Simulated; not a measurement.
# HfB2/SiC/Mg: conductance for both polarities, part 5 of 6

Both polarities of the barrier in HfB2/SiC/Mg, relaxed and compared. The lower electrode is HfB2 AlB2(0001), the upper one Mg hcp(0001); the barrier is SiC zinc blende(111) (whole bilayers). In the first transport cell, after relaxation, the nearest pair of electrode and barrier is Hf–C at 2.19 Å, along the normal, at the lower face and Mg–Si at 3.02 Å, at a slant, at the upper one. All share a net of side 3.15 Å, which strains the lower electrode by +0.0 %, the upper one by -1.2 % and the barrier by +1.7 %, against typed lattice constants near PBE's. The first steps treat the bulk electrodes alone.

PBE DFT, plane waves, PAW files (the session's first sound run).

So far, transmission at the Fermi level (a spin, zone mean): step 5 (transmission over a wide range of energy, polarity C face on the lower …) 5.3e-5; step 6 (conductance, polarity C face on the lower electrode, gap between the electrodes …) 2.3e-4. Also channels of the lower lead: step 5 0.340; step 6 0.321.

### 8. Transmission over a wide range of energy, polarity Si face on the lower electrode, gap between the electrodes 13.16 Å

This step: PBE DFT, plane waves, PAW files; ballistic transmission by layer matching between semi-infinite leads.

System of this step: HfB2/SiC/Mg. The cell holds 35 atoms: 6 Hf, 10 B, 4 Si, 4 C and 11 Mg. Cell: a = 3.150 Å, b = 3.150 Å, c = 70.464 Å, α = 90.0°, β = 90.0°, γ = 120.0°. Regions: left electrode, 16 atoms (6 Hf and 10 B); barrier, 8 atoms (4 Si and 4 C); right electrode, 11 atoms (11 Mg). Vacuum lies along c.

A wide window again for the changed junction, to set beside the first polarity.

Contents of input.yaml:

```yaml
crystal:
  lattice:
    - [3.15, 0.0, 0.0]
    - [-1.575, 2.7279800219, 0.0]
    - [0.0, 0.0, 70.4638557683]
  atoms:
    - { symbol: Hf, position: [0.0, 0.0, 0.0993417111] }
    - { symbol: B, position: [0.33333333, 0.66666667, 0.1240726925] }
    - { symbol: B, position: [0.66666667, 0.33333333, 0.1240726925] }
    - { symbol: Hf, position: [0.0, 0.0, 0.148803674] }
    - { symbol: B, position: [0.33333333, 0.66666667, 0.1735346555] }
    - { symbol: B, position: [0.66666667, 0.33333333, 0.1735346555] }
    - { symbol: Hf, position: [0.0, 0.0, 0.1982656369] }
    - { symbol: B, position: [0.33333333, 0.66666667, 0.2229966184] }
    - { symbol: B, position: [0.66666667, 0.33333333, 0.2229966184] }
    - { symbol: Hf, position: [0.0, 0.0, 0.2477275999] }
    - { symbol: B, position: [0.33333333, 0.66666667, 0.2724585813] }
    - { symbol: B, position: [0.66666667, 0.33333333, 0.2724585813] }
    - { symbol: Hf, position: [0.0, 0.0, 0.2971895628] }
    - { symbol: B, position: [0.33333333, 0.66666667, 0.3219205443] }
    - { symbol: B, position: [0.66666667, 0.33333333, 0.3219205443] }
    - { symbol: Hf, position: [0.0, 0.0, 0.346352281] }
    - { symbol: Si, position: [0.0, 0.0, 0.3871391699] }
    - { symbol: C, position: [0.66666667, 0.33333333, 0.3961326834] }
    - { symbol: Si, position: [0.66666667, 0.33333333, 0.4232228982] }
    - { symbol: C, position: [0.33333333, 0.66666667, 0.4318603762] }
    - { symbol: Si, position: [0.33333333, 0.66666667, 0.4590489904] }
    - { symbol: C, position: [0.0, 0.0, 0.4675670383] }
    - { symbol: Si, position: [0.0, 0.0, 0.4950424676] }
    - { symbol: C, position: [0.66666667, 0.33333333, 0.5025974837] }
    - { symbol: Mg, position: [0.66666667, 0.33333333, 0.5331773716] }
    - { symbol: Mg, position: [0.33333333, 0.66666667, 0.5691756298] }
    - { symbol: Mg, position: [0.66666667, 0.33333333, 0.6060070364] }
    - { symbol: Mg, position: [0.33333333, 0.66666667, 0.642838443] }
    - { symbol: Mg, position: [0.66666667, 0.33333333, 0.6796698495] }
    - { symbol: Mg, position: [0.33333333, 0.66666667, 0.7165012561] }
    - { symbol: Mg, position: [0.66666667, 0.33333333, 0.7533326627] }
    - { symbol: Mg, position: [0.33333333, 0.66666667, 0.7901640692] }
    - { symbol: Mg, position: [0.66666667, 0.33333333, 0.8269954758] }
    - { symbol: Mg, position: [0.33333333, 0.66666667, 0.8638268824] }
    - { symbol: Mg, position: [0.66666667, 0.33333333, 0.9006582889] }
kpoints:
  mp_grid: { grid: [12, 12, 1] }
scf:
  occupations: { method: fermi_dirac, width: 0.1 }
  max_iter: 150
hamiltonian:
  xc: pbe
output:
  transmission:
    kmesh: [12, 12]
    e_range: [-2.5, 2.5]
    de: 0.1
    leads: [[6, 9], [29, 31]]
  dos: { projected: true, e_range: [-6, 5], de: 0.05 }
  write_potential: true
  write_density: true
  volumetric_format: npy
```

Command:

```bash
$ dft run input.yaml --threads 4 --pin off --max-ram 10240MiB --backend cpu --events-out ev --progress --plain --runs-dir out
```

Numbers of over 12 decimals in the logs are rounded to 6 here.

The program printed:

```text
[...]
Crystal: 35 atoms, lattice volume = 605.506 Å³
Basis set: ecut = 420 eV, 11695 PW (Γ)
Bands: 199, of which v1, the nominal top of the filled ones, is band 164 counted from 1 (163 counted from 0)
Symmetry: 6 space group operations
[...]
k-points: 19 of 144 (time reversal used)
[...]
SCF iter   1: F=—  HF=-120610.501122 eV  |F-HF|=—  |Δ(HF+E_count)|=         —  Δρ=1.06e-2  dr2=2.61e2  ethr=1.77e-3  ⟨swp⟩=10.6  Hψ=20247  notcnv=0  defer=109
[...]
SCF iter  10: F=-120609.581051 eV  HF=-120609.581051 eV  |F-HF|=5.18e-8  |Δ(HF+E_count)|=   1.39e-8  Δρ=1.31e-6  dr2=7.07e-8  ethr=3.05e-11  ⟨swp⟩=20.6  Hψ=18222  notcnv=0
SCF 1 converged in 10 iterations: F = -120609.581051 eV  dr2 = 7.07e-8
[...]
transmission: 116 of 1159 steps passed
transmission: 232 of 1159 steps passed
[...]
transmission: 1159 of 1159 steps passed
[...]
SCF converged after 10 iterations
Free energy (F): -120609.581051 eV
[...]
Internal energy: -120609.255741 eV  (E = F + TS)
E sigma→0 (E₀):  -120609.418396 eV
Entropy (-TS):   -0.325310 eV (-9.295 meV/atom)
Fermi energy:    8.744559 eV
[...]
--- Band table (eV; the first three rows and the last of 19) ---
  k-point 0: bands = [... 160 lower, 8.4196, 8.4747, 8.5741, 9.1168, 9.2176, 9.2176, 9.2785, 9.6241, ... 31 higher]
  k-point 1: bands = [... 160 lower, 8.3527, 8.3770, 8.5776, 8.9233, 9.2143, 9.2650, 9.3108, 9.7711, ... 31 higher]
  k-point 2: bands = [... 160 lower, 8.1120, 8.1370, 8.1694, 8.4282, 8.5761, 8.7163, 9.4838, 9.5369, ... 31 higher]
  k-point 18: bands = [... 160 lower, 8.5845, 8.6900, 8.7479, 8.7809, 8.8149, 8.9111, 8.9190, 8.9195, ... 31 higher]
--- Transmission ---
  basis      : 73 plane waves across, 61 finite elements along
  points     : 19, standing for a mesh of 12 x 12
[...]
channels       : 3.402778e-1 a spin
[...]
slowest decay  : 0.1003 /Å at (0.2500, 0.1667)
[...]
channels       : 7.569444e-1 a spin
[...]
slowest decay  : 0.0143 /Å at (0.4167, 0.1667)
  junction   : crystal 0 to crystal 1, 15.54 to 47.29 Å
    transmission   : 1.075228e-2 a spin
[...]
```

Elapsed: 3.8 min, on 4 threads of Arm Neoverse V1, shared host; peak memory 4 GiB.

Numbers from this step:

```
free energy                                         : -120609.5811 eV
Fermi energy                                        : 8.745 eV
transmission at the Fermi level (a spin, zone mean) : 0.01075
channels of the lower lead                          : 0.3403
channels of the upper lead                          : 0.7569
potential step in the lower lead                    : 137.1 meV
potential step in the upper lead                    : 11.1 meV
```

One spin. Table of transmission, zone mean by energy, zero at the Fermi level:

```tsv
energy (eV)	transmission, zone mean
-2.50	0.0151
-2.40	0.123
-2.20	0.0951
-2.10	0.0687
-2.00	0.0709
-1.90	0.0851
-1.80	0.0793
-1.70	0.0685
-1.60	0.0762
-1.40	0.0410
-1.30	0.0434
-1.10	0.106
-1.00	0.163
-0.90	0.170
-0.70	0.126
-0.60	0.0881
-0.50	0.0819
-0.30	0.0806
-0.20	0.0370
-0.10	0.0202
0.00	0.0108
0.10	0.00610
0.20	0.00370
0.30	0.00331
0.50	0.00204
0.60	0.00172
0.70	0.00130
0.90	8.6e-4
1.00	8.4e-4
1.10	7.8e-4
1.30	7.7e-4
1.40	8.4e-4
1.60	0.00206
1.70	0.00479
1.80	0.0137
2.00	0.0371
2.10	0.0240
2.20	0.0336
2.40	0.0266
2.50	0.0296
```

One spin. The open channels, zone mean by energy, zero at the Fermi level:

```tsv
energy (eV)	lower lead	upper lead
-2.50	0.646	0.840
-2.40	0.729	0.840
-2.20	0.771	0.840
-2.10	0.854	0.861
-2.00	0.854	0.882
-1.80	0.812	0.965
-1.70	0.729	1
-1.60	0.854	1
-1.40	0.521	1
-1.30	0.604	0.965
-1.10	0.632	1.05
-1.00	0.632	1.01
-0.90	0.632	1.05
-0.70	0.465	0.757
-0.60	0.257	0.715
-0.50	0.215	0.757
-0.30	0.257	0.924
-0.20	0.340	0.882
-0.10	0.340	1.01
0.00	0.340	0.757
0.10	0.340	0.840
0.20	0.340	0.924
0.30	0.507	0.896
0.50	0.688	0.896
0.60	0.604	1.27
0.70	0.688	1.17
0.90	0.688	1.44
1.00	1.02	1.35
1.10	1.03	1.40
1.30	1.20	1.23
1.40	1.33	1.27
1.60	1.66	1.23
1.70	1.62	1.27
1.80	1.73	1.30
2.00	1.60	1.30
2.10	1.69	1.34
2.20	1.75	1.38
2.40	1.66	1.42
2.50	1.70	1.55
```

Transmission over k1 and k2. At 0.0000 eV from the Fermi level.

Ten even steps from '_' (0.000) to '@' (0.146):
```
________________________
________________________
________________________
__________@@____________
________@@****@@________
__________**@@**________
__________@@****@@______
______________@@________
________________________
________________________
________________________
________________________
```
Columns: k1 (b1) from -0.5 to 0.417; rows upwards: k2 (b2) from -0.5 to 0.417.

Open channels of the lower lead over k1 and k2. At 0.0000 eV from the Fermi level.

Ten even steps from '0' (0.00) to '9' (2.00):
```
000000005005
500090005000
000000000000
509009009055
000095590000
000005550000
000009559000
555090090090
000000000000
500050009000
050050000000
005050005050
```
Columns: k1 (b1) from -0.5 to 0.417; rows upwards: k2 (b2) from -0.5 to 0.417.

Open channels of the upper lead over k1 and k2. At 0.0000 eV from the Fermi level.

Ten even steps from '_' (0.00) to '@' (3.00):
```
**__--------__**________
__----______----____@@__
----__--------__----____
__--__----------__--____
**--__------------__--**
**__------------------__
****--__------------__--
______--__----------__--
--____----__--------__--
____@@____----______----
**________**__--------__
****__--__******__--__**
```
Columns: k1 (b1) from -0.5 to 0.417; rows upwards: k2 (b2) from -0.5 to 0.417.

Projected DOS an atom over height of the atomic layer and energy from the Fermi level. Layers: Hf B2 Hf B2 Hf B2 Hf B2 Hf B2 Hf Si C Si C Si C Si C Mg Mg Mg Mg Mg Mg Mg Mg Mg Mg Mg; projections on atoms miss part of the total, and the computed bands can run out at the top of the range; a column is the mean of 2 neighbouring layers, the last of those left over.

Ten even steps from '_' (0.01 states/eV) to '@' (0.98 states/eV), each cell a mean:
```
######**####--::::..__________
++********##::::..____________
++++**++++**......____________
**++++++==**......____________
##==========__________________
##========--__________________
++----==--::__________________
++--------::______________....
==........==______............
**........@@______............
@@..____..==......::..__......
--......::@@--::--++..........
--::::::::++----==**....::..::
++==::--==++--====++::::::::::
==============++====::::::::::
--==++++++====++++==::::::::--
==++++++++--++++++==::--::::::
==****##**--++====--::::::::::
--========--====----::::::::::
----------::------::::::::::::
----------::::::::::::::::....
::::::::::......::............
```
Columns: height of the atomic layer (Å) from 7.87 to 62.2 (not evenly spaced); rows upwards: energy from the Fermi level (eV) from -6 to 5.

At the Fermi level the transmission is 0.011, as a zone mean for one spin on this coarse mesh. At the Fermi level the layers of this cell's barrier hold from 0.0078 to 0.27 states an eV and atom. In the worse lead the potential repeats within 137 meV, which the program flags as too much for a lead, so G carries that doubt.

### 9. Conductance, polarity Si face on the lower electrode, gap between the electrodes 13.16 Å

The conductance of the changed junction, on the mesh and energies of the first conductance run.

Edit input.yaml of step 8 so:

```diff
@@ -50,9 +50,5 @@
   transmission:
-    kmesh: [12, 12]
-    e_range: [-2.5, 2.5]
-    de: 0.1
+    kmesh: [30, 30]
+    e_range: [-0.26, 0.27]
+    de: 0.0375
     leads: [[6, 9], [29, 31]]
-  dos: { projected: true, e_range: [-6, 5], de: 0.05 }
-  write_potential: true
-  write_density: true
-  volumetric_format: npy
```

The program printed:

```text
[...]
Crystal: 35 atoms, lattice volume = 605.506 Å³
Basis set: ecut = 420 eV, 11695 PW (Γ)
Bands: 199, of which v1, the nominal top of the filled ones, is band 164 counted from 1 (163 counted from 0)
Symmetry: 6 space group operations
[...]
k-points: 19 of 144 (time reversal used)
[...]
SCF iter   1: F=—  HF=-120610.501122 eV  |F-HF|=—  |Δ(HF+E_count)|=         —  Δρ=1.06e-2  dr2=2.61e2  ethr=1.77e-3  ⟨swp⟩=10.6  Hψ=20247  notcnv=0  defer=109
[...]
SCF iter  10: F=-120609.581051 eV  HF=-120609.581051 eV  |F-HF|=5.18e-8  |Δ(HF+E_count)|=   1.39e-8  Δρ=1.31e-6  dr2=7.07e-8  ethr=3.05e-11  ⟨swp⟩=20.6  Hψ=18222  notcnv=0
SCF 1 converged in 10 iterations: F = -120609.581051 eV  dr2 = 7.07e-8
[...]
transmission: 489 of 4823 steps passed
transmission: 966 of 4823 steps passed
[...]
transmission: 4823 of 4823 steps passed
SCF converged after 10 iterations
Free energy (F): -120609.581051 eV
[...]
Internal energy: -120609.255741 eV  (E = F + TS)
E sigma→0 (E₀):  -120609.418396 eV
Entropy (-TS):   -0.325310 eV (-9.295 meV/atom)
Fermi energy:    8.744559 eV
[...]
--- Band table (eV; the first three rows and the last of 19) ---
  k-point 0: bands = [... 160 lower, 8.4196, 8.4747, 8.5741, 9.1168, 9.2176, 9.2176, 9.2785, 9.6241, ... 31 higher]
  k-point 1: bands = [... 160 lower, 8.3527, 8.3770, 8.5776, 8.9233, 9.2143, 9.2650, 9.3108, 9.7711, ... 31 higher]
  k-point 2: bands = [... 160 lower, 8.1120, 8.1370, 8.1694, 8.4282, 8.5761, 8.7163, 9.4838, 9.5369, ... 31 higher]
  k-point 18: bands = [... 160 lower, 8.5845, 8.6900, 8.7479, 8.7809, 8.8149, 8.9111, 8.9190, 8.9195, ... 31 higher]
--- Transmission ---
  basis      : 73 plane waves across, 53 finite elements along
  points     : 91, standing for a mesh of 30 x 30
[...]
filled         : 103.0 meV under the level at which it is neutral
    channels       : 3.411111e-1 a spin
[...]
slowest decay  : 0.0158 /Å at (0.4333, 0.1333)
[...]
filled         : 33.4 meV under the level at which it is neutral
    channels       : 8.544444e-1 a spin
[...]
slowest decay  : 0.0159 /Å at (0.2333, 0.0667)
  junction   : crystal 0 to crystal 1, 15.54 to 47.29 Å
    transmission   : 1.059437e-2 a spin
[...]
resistance     : 9.6567e-2 Ω µm² beyond half of each lead's own
```

It took 3.7 min on 4 threads; peak memory 3.4 GiB; 14 min of CPU time.

This step gave:

| Quantity | Value |
| --- | --- |
| transmission at the Fermi level (a spin, zone mean) | 0.01059 |
| channels of the lower lead | 0.3411 |
| channels of the upper lead | 0.8544 |
| ballistic conductance of the lower lead | 2.88e14 S/m² |
| junction conductance | 1.01e13 S/m² |
| error estimates by source, in the log's order | 1.6, 0, 20.8, 128.9, 49.3 % |
| resistance-area product beyond the leads | 0.09657 Ω um² |

One spin. Table of transmission, zone mean by energy, zero at the Fermi level:

```tsv
energy (eV)	transmission, zone mean
-0.260	0.0487
-0.223	0.0393
-0.185	0.0320
-0.147	0.0257
-0.110	0.0230
-0.072	0.0171
-0.035	0.0142
0.003	0.0106
0.040	0.00769
0.077	0.00567
0.115	0.00451
0.152	0.00588
0.190	0.00423
0.228	0.00346
0.265	0.00373
```

One spin. The open channels, zone mean by energy, zero at the Fermi level:

```tsv
energy (eV)	lower lead	upper lead
-0.260	0.194	0.801
-0.223	0.208	0.861
-0.185	0.208	0.861
-0.147	0.214	0.888
-0.110	0.268	0.854
-0.072	0.268	0.821
-0.035	0.308	0.888
0.003	0.341	0.854
0.040	0.334	0.908
0.077	0.321	0.921
0.115	0.328	0.908
0.152	0.354	0.868
0.190	0.421	0.921
0.228	0.401	0.981
0.265	0.401	1.00
```

Transmission over k1 and k2. At 0.0025 eV from the Fermi level.

Values, 12 rows by 16 columns, each cell a mean:
```
0.000 0.000 0.000 0.003 0.012 0.008 0.000 0.000 0.000 0.000 0.000 0.000 0.000 0.000 0.000 0.000
0.000 0.000 0.000 0.000 0.004 0.013 0.000 0.000 0.000 0.000 0.000 0.000 0.000 0.000 0.000 0.000
0.006 0.003 0.000 0.000 0.000 0.022 0.023 0.000 0.000 0.000 0.000 0.009 0.000 0.000 0.000 0.000
0.006 0.011 0.015 0.015 0.000 0.000 0.038 0.009 0.000 0.000 0.019 0.020 0.008 0.000 0.000 0.000
0.000 0.000 0.000 0.023 0.018 0.038 0.071 0.106 0.052 0.050 0.033 0.006 0.000 0.000 0.000 0.000
0.000 0.000 0.000 0.000 0.000 0.012 0.081 0.130 0.134 0.097 0.009 0.000 0.000 0.000 0.000 0.000
0.000 0.000 0.000 0.000 0.000 0.000 0.044 0.106 0.124 0.115 0.070 0.019 0.000 0.000 0.000 0.000
0.000 0.000 0.000 0.000 0.003 0.027 0.037 0.011 0.031 0.075 0.018 0.015 0.027 0.020 0.005 0.000
0.000 0.000 0.000 0.003 0.012 0.015 0.000 0.000 0.000 0.020 0.015 0.000 0.000 0.002 0.012 0.016
0.000 0.000 0.000 0.000 0.001 0.002 0.000 0.000 0.000 0.000 0.032 0.006 0.000 0.000 0.000 0.003
0.000 0.000 0.000 0.000 0.000 0.000 0.000 0.000 0.000 0.000 0.004 0.019 0.001 0.000 0.000 0.000
0.000 0.000 0.000 0.000 0.000 0.000 0.000 0.000 0.000 0.000 0.000 0.010 0.007 0.000 0.000 0.000
```
Columns: k1 (b1) from -0.5 to 0.467; rows upwards: k2 (b2) from -0.5 to 0.467.

G = 1.0e13 S/m² (1/G = 0.0989 Ω µm²), 39 times the step before of this kind. The largest error estimate is 129 %, from the leads' potential steps. In the worse lead the potential repeats within 137 meV, which the program flags as too much for a lead, so G carries that doubt.

### 10. Electroresistance

This step: Tunnel electroresistance (G_up - G_down) / G_down from the conductances of both polarities, PBE DFT, plane waves, PAW files.

No new run: the two polarities are divided.

This step gave:

```
conductance, first polarity (S/m²)  : 2.58e11
conductance, second polarity (S/m²) : 1.01e13
electroresistance                   : -97 %
```

The two conductances carry error estimates of up to 175 % and 129 %, which the ratio inherits.

(Continued in part 6 of 6.)

[Logs are printed without paths, hosts, clocks, repeated set-up lines and the standing remarks that a program may print on its own settings, such as how far it seeks lower states.]

[Hosts, paths, dates, database ids (printed as entryN), source tags and the programs' standing remarks are cut or masked in the printed files.]
